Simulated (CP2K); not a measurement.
**NEXAFS of 3-hydroxypyridine from linear-response TDDFT**

Wanted: line positions and strengths at the C K edge of 3-hydroxypyridine.

Program: CP2K 2026.2. Level of theory: linear-response TDDFT with core-valence separation, all-electron GAPW. Results are calculated unless marked as measured.

## 1. Starting point

Bond lengths: O1–C2 1.362 Å, C2–C3 1.387 Å, C3–C4 1.392 Å, C4–C5 1.387 Å, C5–N6 1.352 Å, C2–C7 1.387 Å, N6–C7 1.353 Å, O1–H8 0.972 Å, C3–H9 1.086 Å, C4–H10 1.084 Å, C5–H11 1.086 Å, C7–H12 1.085 Å. Angles: O1–C2–C3 118.3°, O1–C2–C7 123.0°, C3–C2–C7 118.6°, C2–O1–H8 108.9°, C2–C3–C4 119.1°, C2–C3–H9 120.3°, C4–C3–H9 120.6°, C3–C4–C5 118.3°, C3–C4–H10 121.0°, C5–C4–H10 120.7°, C4–C5–N6 123.9°, C4–C5–H11 120.9°, N6–C5–H11 115.2°, C5–N6–C7 116.4°.

## 2. Relaxing the start structure

The start structure is a rough guess, built from the bonding pattern.

Contents of run.inp:

```
&GLOBAL
  PROJECT mol
  RUN_TYPE GEO_OPT
  PRINT_LEVEL LOW
  PREFERRED_DIAG_LIBRARY SCALAPACK
&END GLOBAL
&MOTION
  &GEO_OPT
    OPTIMIZER BFGS
    MAX_ITER 60
    MAX_FORCE 6.0E-4
    MAX_DR 6.0E-3
    RMS_DR 3.0E-3
  &END GEO_OPT
&END MOTION
&FORCE_EVAL
  &DFT
    BASIS_SET_FILE_NAME BASIS_MOLOPT_UZH
    POTENTIAL_FILE_NAME POTENTIAL_UZH
    CHARGE 0
    &MGRID
      CUTOFF 320
      REL_CUTOFF 40
    &END MGRID
    &SCF
      EPS_SCF 1.0E-6
      MAX_SCF 60
    &END SCF
    &XC
      &XC_FUNCTIONAL PBE
      &END XC_FUNCTIONAL
    &END XC
  &END DFT
  &SUBSYS
    &CELL
      ABC 13 13 13
      PERIODIC XYZ
    &END CELL
    &TOPOLOGY
      &CENTER_COORDINATES
      &END CENTER_COORDINATES
    &END TOPOLOGY
    &COORD
      O     2.222700    0.728000   -0.374500
      C     0.969700    0.251400   -0.136400
      C    -0.111500    1.068000   -0.431100
      C    -1.399700    0.597000   -0.194100
      C    -1.547900   -0.678500    0.330600
      N    -0.512700   -1.496100    0.627400
      C     0.727000   -1.010600    0.386200
      H     2.871600    0.050200   -0.121100
      H     0.047100    2.060700   -0.841000
      H    -2.266700    1.209700   -0.413300
      H    -2.533700   -1.088400    0.532200
      H     1.534100   -1.691300    0.635200
    &END COORD
    &KIND O
      BASIS_SET TZV2P-MOLOPT-PBE-GTH-q6
      POTENTIAL GTH-PBE-q6
    &END KIND
    &KIND C
      BASIS_SET TZV2P-MOLOPT-PBE-GTH-q4
      POTENTIAL GTH-PBE-q4
    &END KIND
    &KIND N
      BASIS_SET TZV2P-MOLOPT-PBE-GTH-q5
      POTENTIAL GTH-PBE-q5
    &END KIND
    &KIND H
      BASIS_SET TZV2P-MOLOPT-PBE-GTH-q1
      POTENTIAL GTH-PBE-q1
    &END KIND
  &END SUBSYS
&END FORCE_EVAL
```

The run is started by

```console
$ OMP_NUM_THREADS=2 cp2k.psmp -i run.inp -o run.out
```

Numbers of over 12 decimals in the logs are rounded to 6 here.

What it wrote:

```text
 [... set-up and first SCF ...]
    20 DIIS/Diag.  0.24E-06    1.4     0.00000036       -57.3639459201 -6.82E-13
  *** SCF run converged in    20 steps ***
  Electronic density on regular grids:        -35.9999999574        0.0000000426
  Core density on regular grids:               35.9999999977       -0.0000000023
  Total charge density on r-space grids:        0.0000000403
  Total charge density g-space grids:           0.0000000403
  Overlap energy of the core charge distribution:               2.64571e-06
[...]
Total charge density on r-space grids:        0.0000000561
  Total charge density g-space grids:           0.0000000561
  Overlap energy of the core charge distribution:               2.21653e-06
  Self energy of the core charge distribution:               -140.079278
  Core Hamiltonian energy:                                     42.434436
  Hartree energy:                                              56.766745
  Exchange-correlation energy:                                -16.487090
  Total energy:                                               -57.365184
 ENERGY| Total FORCE_EVAL ( QS ) energy [hartree]            -57.365184
```

The job ended after 2.4 min (2 threads of Arm Neoverse V1, shared host; peak memory 1.2 GiB; 4.2 min of CPU time).

The optimisation converged. Bond lengths (Å): O1–C2 1.377, C2–C3 1.398, C2–C7 1.404, C3–C4 1.393, C4–C5 1.400, C5–N6 1.345, N6–C7 1.342, O–H 0.974, C–H 1.089 to 1.096.

## 3. C K edge, PBEh(45%), aug-cc-pVDZ

One atom of each bonding pattern is excited: C2 (bonded to 2 C and O), C3 (bonded to 2 C and H), C4 (bonded to 2 C and H), C5 (bonded to C, N and H) and C7 (bonded to C, N and H).

Contents of run.inp:

```
&GLOBAL
  PROJECT mol
  RUN_TYPE ENERGY
  PRINT_LEVEL LOW
  PREFERRED_DIAG_LIBRARY SCALAPACK
&END GLOBAL
&FORCE_EVAL
  &DFT
    BASIS_SET_FILE_NAME EMSL_BASIS_SETS
    POTENTIAL_FILE_NAME POTENTIAL
    AUTO_BASIS RI_XAS MEDIUM
    CHARGE 0
    &MGRID
      CUTOFF 300
      REL_CUTOFF 50
      NGRIDS 5
    &END MGRID
    &QS
      METHOD GAPW
    &END QS
    &POISSON
      PERIODIC NONE
      PSOLVER WAVELET
    &END POISSON
    &SCF
      SCF_GUESS ATOMIC
      EPS_SCF 1.0E-07
      MAX_SCF 60
    &END SCF
    &XC
      &XC_FUNCTIONAL
        &HYB_GGA_XC_PBEH
          _BETA 0.45
        &END HYB_GGA_XC_PBEH
      &END XC_FUNCTIONAL
      &HF
        FRACTION 0.45
        &MEMORY
          MAX_MEMORY 4800
        &END MEMORY
      &END HF
    &END XC
    &XAS_TDP
      &DONOR_STATES
        DEFINE_EXCITED BY_INDEX
        ATOM_LIST 2 3 4 5 7
        STATE_TYPES 1s 1s 1s 1s 1s
        N_SEARCH 7
        LOCALIZE
      &END DONOR_STATES
      TAMM_DANCOFF T
      N_EXCITED 30
      GRID C 150 200
      &KERNEL
        RI_REGION 3
        &XC_FUNCTIONAL
          &HYB_GGA_XC_PBEH
            _BETA 0.45
          &END HYB_GGA_XC_PBEH
        &END XC_FUNCTIONAL
        &EXACT_EXCHANGE
          FRACTION 0.45
        &END EXACT_EXCHANGE
      &END KERNEL
    &END XAS_TDP
    &LOCALIZE
    &END LOCALIZE
  &END DFT
  &SUBSYS
    &CELL
      ABC 14 14 14
      PERIODIC NONE
    &END CELL
    &TOPOLOGY
      &CENTER_COORDINATES
      &END CENTER_COORDINATES
    &END TOPOLOGY
    &COORD
      O     2.239843    0.728267   -0.372301
      C     0.968537    0.255539   -0.135819
      C    -0.115649    1.084817   -0.436110
      C    -1.397670    0.596362   -0.192164
      C    -1.554666   -0.691262    0.333209
      N    -0.518172   -1.498529    0.620403
      C     0.714361   -1.021703    0.388744
      H     2.878792    0.039406   -0.115190
      H     0.056508    2.078978   -0.846754
      H    -2.271874    1.209938   -0.410061
      H    -2.549786   -1.093323    0.533415
      H     1.549777   -1.688491    0.632628
    &END COORD
    &KIND O
      BASIS_SET aug-cc-pVDZ
      POTENTIAL ALL
    &END KIND
    &KIND C
      BASIS_SET aug-cc-pVDZ
      POTENTIAL ALL
    &END KIND
    &KIND N
      BASIS_SET aug-cc-pVDZ
      POTENTIAL ALL
    &END KIND
    &KIND H
      BASIS_SET aug-cc-pVDZ
      POTENTIAL ALL
    &END KIND
  &END SUBSYS
&END FORCE_EVAL
```

What it wrote:

```text
[banner, memory and clock lines left out]
 [... set-up lines ...]
 [... banner ...]
 TOTAL NUMBERS AND MAXIMUM NUMBERS
  Total number of            - Atomic kinds:                                   4
                             - Atoms:                                         12
                             - Shell sets:                                    81
                             - Shells:                                        88
                             - Primitive Cartesian functions:                154
                             - Cartesian basis functions:                    220
                             - Spherical basis functions:                    206
  Maximum angular momentum of the orbital basis functions:                     2
 SCF PARAMETERS         Density guess:                                    ATOMIC
                        max_scf:                                              60
                        max_scf_history:                                       0
                        max_diis:                                              4
                        eps_scf:                                        1.00E-07
                        eps_scf_history:                                0.00E+00
                        eps_diis:                                       1.00E-01
                        eps_eigval:                                     1.00E-05
                        level_shift [a.u.]:                             0.000000
                        Mixing method:                           DIRECT_P_MIXING
                        No outer SCF
 Extrapolation method: initial_guess
 Number of electrons:                                                         50
 Number of occupied orbitals:                                                 25
 Number of molecular orbitals:                                                25
 Number of orbital functions:                                                206
 Number of independent orbital functions:                                    206
 SCF WAVEFUNCTION OPTIMIZATION
  Step     Update method      Time    Convergence         Total energy    Change
     1 P_Mix/Diag. 0.40E+00   22.3     1.77683082      -325.3147459692 -3.25E+02
     2 P_Mix/Diag. 0.40E+00    4.2     1.04741998      -324.2179143987  1.10E+00
     3 P_Mix/Diag. 0.40E+00    4.2     0.62714187      -323.7154332971  5.02E-01
     4 P_Mix/Diag. 0.40E+00    4.2     0.37452572      -323.4734073402  2.42E-01
     5 P_Mix/Diag. 0.40E+00    4.2     0.22328521      -323.3503426982  1.23E-01
     6 P_Mix/Diag. 0.40E+00    4.3     0.13275296      -323.2847357859  6.56E-02
     7 P_Mix/Diag. 0.40E+00    4.2     0.07867761      -323.2484387168  3.63E-02
     8 DIIS/Diag.  0.19E-02    4.2     0.06233221      -323.2278083793  2.06E-02
     9 DIIS/Diag.  0.17E-03    4.2     0.00015163      -323.1986089773  2.92E-02
    10 DIIS/Diag.  0.11E-03    4.3     0.00038879      -323.1986090703 -9.30E-08
    11 DIIS/Diag.  0.10E-03    4.3     0.00010689      -323.1986091027 -3.24E-08
    12 DIIS/Diag.  0.80E-05    4.2     0.00003114      -323.1986091158 -1.30E-08
    13 DIIS/Diag.  0.73E-05    4.2     0.00000695      -323.1986091159 -1.86E-10
    14 DIIS/Diag.  0.37E-05    4.2     0.00000192      -323.1986091160 -5.26E-11
    15 DIIS/Diag.  0.14E-05    4.2     0.00000138      -323.1986091160 -1.21E-11
    16 DIIS/Diag.  0.62E-06    4.2     0.00000048      -323.1986091160 -3.58E-12
    17 DIIS/Diag.  0.60E-06    4.2     0.00000019      -323.1986091160 -2.27E-13
    18 DIIS/Diag.  0.77E-07    4.2     0.00000009      -323.1986091160  3.41E-13
  *** SCF run converged in    18 steps ***
  Electronic density on regular grids:        -36.9599060601       13.0400939399
  Core density on regular grids:               50.0000000000       -0.0000000000
  Hard and soft densities (Lebedev):         -263.1714789308     -250.1313844351
  Total Rho_soft + Rho1_hard - Rho1_soft      -50.0000005559
  Total charge density (r-space):              -0.0000005559
  Total Rho_soft + Rho0_soft (g-space):        -0.0000006333
  Overlap energy of the core charge distribution:               8.71604e-06
  Self energy of the core charge distribution:               -273.325800
  Core Hamiltonian energy:                                    -48.254999
  Hartree energy:                                              99.966379
  Exchange-correlation energy:                                -10.099530
  Hartree-Fock Exchange energy:                               -19.116398
  GAPW| Exc from hard and soft atomic rho1:                   -14.886396
  GAPW| local Eh = 1 center integrals:                        -57.481874
  Total energy:                                              -323.198609
  !===========================================================================!
  !                              XAS TDP                                      !
  !    Starting TDDFPT driven X-rays absorption spectroscopy calculations     !
  !===========================================================================!
  # Create and initialize the XAS_TDP environment
 LOCALIZE| The spread relative to a set of orbitals is computed
 LOCALIZE| Orbitals to be localized: Those with index between          1 and        7
 LOCALIZE| Spread defined by the Berry phase operator
[...]
[... set-up lines ...]
  XAS_TDP| Exact Exchange Kernel: Yes
  EXACT_EXCHANGE| Scale: 0.450
  EXACT_EXCHANGE| Potential : Coulomb
  EXACT_EXCHANGE| EPS_SCREENING: 1.0E-08
  XAS_TDP| Overlap matrix occupation:  1.00
  # Localizing core orbitals for better identification
    Spread Functional     sum_in -w_i ln(|z_in|^2)    sum_in w_i(1-|z_in|^2)
                          sum_in w_i(1-|z_in|^2)/n
    Initial Spread (Berry) :                 0.7255893801        0.7247539687
                                             0.1035362812
    Localization by iterative Jacobi rotation
    Localization  for spin   1 converged in      2 iterations
    Spread Functional     sum_in -w_i ln(|z_in|^2)    sum_in w_i(1-|z_in|^2)
                          sum_in w_i(1-|z_in|^2)/n
    Total Spread (Berry) :                   0.6165862411        0.6160569142
                                             0.0880081306
  # Diagonalize localized MOs wrt the KS matrix in the subspace of each excited
    atom for better donor state identification.
  # Assign the relevant subset of the    7  lowest energy MOs to excited atoms
                    Associated    Associated        Distance to   MO spread (Ang^2)
  Spin  MO index    atom index     atom kind    MO center (Ang)   -w_i ln(|z_ij|^2)
     1         3             2             C          1.016E-04           2.756E-02
     1         4             7             C          4.967E-05           2.757E-02
     1         5             5             C          6.334E-05           2.757E-02
     1         6             3             C          1.781E-05           2.757E-02
     1         7             4             C          1.048E-05           2.757E-02
  # Integrating the xc kernel on the atomic grids ...
      Excited atom, natoms in RI_REGION:
                 2                   10
                 3                    9
                 4                    9
                 5                    8
                 7                    9
  # Computing the RI 3-center Coulomb integrals ...
  # Computing the RI 3-center Exchange integrals for batch    1(/   3) of 2 atoms of kind: C
  # Start of calculations for donor state of type 1s for atom   4 of kind C
    The following localized MO(s) have been associated with the donor state(s)
    based on the overlap with the components of a minimal STO basis:
                                             Spin   MO index     overlap(sum)
                                                1          7          0.98039
    The next best overlap for spin 1 is 0.00000 for MO with index    1
    Mulliken population analysis retricted to the associated MO(s) yields:
                                                  Spin  MO index     charge
                                                     1         7      0.979
    Calculations done:
    First singlet XAS excitation energy (eV):                281.395764
  # Start of calculations for donor state of type 1s for atom   5 of kind C
    The following localized MO(s) have been associated with the donor state(s)
    based on the overlap with the components of a minimal STO basis:
                                             Spin   MO index     overlap(sum)
                                                1          5          0.98520
    The next best overlap for spin 1 is 0.00000 for MO with index    1
    Mulliken population analysis retricted to the associated MO(s) yields:
                                                  Spin  MO index     charge
                                                     1         5      0.984
    Calculations done:
    First singlet XAS excitation energy (eV):                281.904065
  # Computing the RI 3-center Exchange integrals for batch    2(/   3) of 1 atoms of kind: C
  # Start of calculations for donor state of type 1s for atom   7 of kind C
    The following localized MO(s) have been associated with the donor state(s)
    based on the overlap with the components of a minimal STO basis:
                                             Spin   MO index     overlap(sum)
                                                1          4          0.98545
    The next best overlap for spin 1 is 0.00000 for MO with index    1
    Mulliken population analysis retricted to the associated MO(s) yields:
                                                  Spin  MO index     charge
                                                     1         4      0.985
    Calculations done:
    First singlet XAS excitation energy (eV):                281.882649
  # Computing the RI 3-center Exchange integrals for batch    3(/   3) of 2 atoms of kind: C
  # Start of calculations for donor state of type 1s for atom   2 of kind C
    The following localized MO(s) have been associated with the donor state(s)
    based on the overlap with the components of a minimal STO basis:
                                             Spin   MO index     overlap(sum)
                                                1          3          0.98499
    The next best overlap for spin 1 is 0.00000 for MO with index    1
    Mulliken population analysis retricted to the associated MO(s) yields:
                                                  Spin  MO index     charge
                                                     1         3      0.984
    Calculations done:
    First singlet XAS excitation energy (eV):                283.180928
  # Start of calculations for donor state of type 1s for atom   3 of kind C
    The following localized MO(s) have been associated with the donor state(s)
    based on the overlap with the components of a minimal STO basis:
                                             Spin   MO index     overlap(sum)
                                                1          6          0.98056
    The next best overlap for spin 1 is 0.00000 for MO with index    1
    Mulliken population analysis retricted to the associated MO(s) yields:
                                                  Spin  MO index     charge
                                                     1         6      0.979
    Calculations done:
    First singlet XAS excitation energy (eV):                281.271882
  !===========================================================================!
  !     End of TDDFPT driven X-rays absorption spectroscopy calculations      !
  !===========================================================================!
 ENERGY| Total FORCE_EVAL ( QS ) energy [hartree]           -323.198609
```

It took 2 min on 2 threads; peak memory 2.5 GiB; 3.6 min of CPU time.

206 basis functions. The leading line of an atom is its first one with 35 % of the strongest within 2.5 eV of its lowest line over the strength cut. The first lines with a strength over 0.0015, states within 0.01 eV together:

```csv
atom,energy (eV),states,"strength, one atom"
C2 (bonded to 2 C and O),283.18,1,0.0608
,286.04,1,0.0081
,286.82,1,0.0092
,287.20,1,0.0067
,287.62,1,0.0022
,287.92,1,0.0016
,288.72,1,0.0018
C3 (bonded to 2 C and H),281.27,1,0.0504
,284.69,1,0.0109
,285.21,1,0.0018
,285.80,1,0.0032
,286.20,1,0.0016
,286.36,1,0.0020
,286.53,1,0.0016
C4 (bonded to 2 C and H),281.40,1,0.0510
,283.28,1,0.0018
,284.44,1,0.0120
,286.07,1,0.0038
,286.12,1,0.0047
,287.18,1,0.0073
,287.78,1,0.0019
"C5 (bonded to C, N and H)",281.90,1,0.0536
,283.48,1,0.0019
,285.09,1,0.0104
,286.12,1,0.0020
,286.69,1,0.0019
,286.87,1,0.0017
,287.60,1,0.0045
"C7 (bonded to C, N and H)",281.88,1,0.0489
,284.04,1,0.0024
,284.92,1,0.0119
,285.99,1,0.0037
,286.16,1,0.0040
,286.79,2,0.0053
,287.60,1,0.0039
```

On this uncorrected scale the thresholds (GW2X ionisation energy less its shift, from the run below) lie at C2 288.1, C3 286.6, C4 286.5, C5 286.9 and C7 287.1 eV; lines above them are discretised continuum.

Broadened with Gaussians of full width 0.5 eV, alike atoms added (oscillator strength per eV; rows of zeros left out):

```
E (eV)    sum     C2     C3     C4
280.75  0.006  0.000  0.005  0.001
281.00  0.059  0.000  0.042  0.017
281.25  0.171  0.000  0.093  0.075
281.50  0.173  0.000  0.053  0.085
281.75  0.184  0.000  0.008  0.024
282.00  0.171  0.000  0.000  0.002
282.25  0.048  0.000  0.000  0.000
282.50  0.004  0.001  0.000  0.000
282.75  0.015  0.015  0.000  0.000
283.00  0.081  0.079  0.000  0.001
283.25  0.113  0.108  0.000  0.003
283.50  0.043  0.037  0.000  0.002
283.75  0.008  0.003  0.000  0.000
284.00  0.008  0.000  0.000  0.003
284.25  0.021  0.000  0.002  0.015
284.50  0.040  0.001  0.014  0.022
284.75  0.050  0.001  0.020  0.008
285.00  0.049  0.000  0.009  0.001
285.25  0.027  0.000  0.004  0.002
285.50  0.011  0.001  0.004  0.002
285.75  0.025  0.006  0.006  0.005
286.00  0.054  0.015  0.007  0.015
286.25  0.047  0.010  0.008  0.013
286.50  0.032  0.007  0.007  0.004
286.75  0.046  0.018  0.005  0.002
287.00  0.055  0.021  0.012  0.010
287.25  0.057  0.015  0.021  0.014
287.50  0.053  0.009  0.016  0.007
287.75  0.054  0.006  0.007  0.005
288.00  0.055  0.004  0.006  0.008
288.25  0.065  0.002  0.016  0.017
288.50  0.076  0.006  0.021  0.020
288.75  0.083  0.022  0.014  0.016
289.00  0.071  0.027  0.006  0.009
289.25  0.043  0.017  0.002  0.007
289.50  0.044  0.015  0.002  0.017
289.75  0.063  0.015  0.013  0.021
290.00  0.083  0.010  0.031  0.019
290.25  0.080  0.007  0.024  0.012
290.50  0.068  0.007  0.013  0.007
290.75  0.053  0.010  0.006  0.005
```

[end of part 1 of 2]

[Banner, clock and machine lines of the logs are left out without a mark of their own.]

[Logs are printed without paths, hosts, clocks, repeated set-up lines and the standing remarks that a program may print on its own settings, such as how far it seeks lower states.]

[Hosts, paths, dates, database ids (printed as entryN), source tags and the programs' standing remarks are cut or masked in the printed files.]
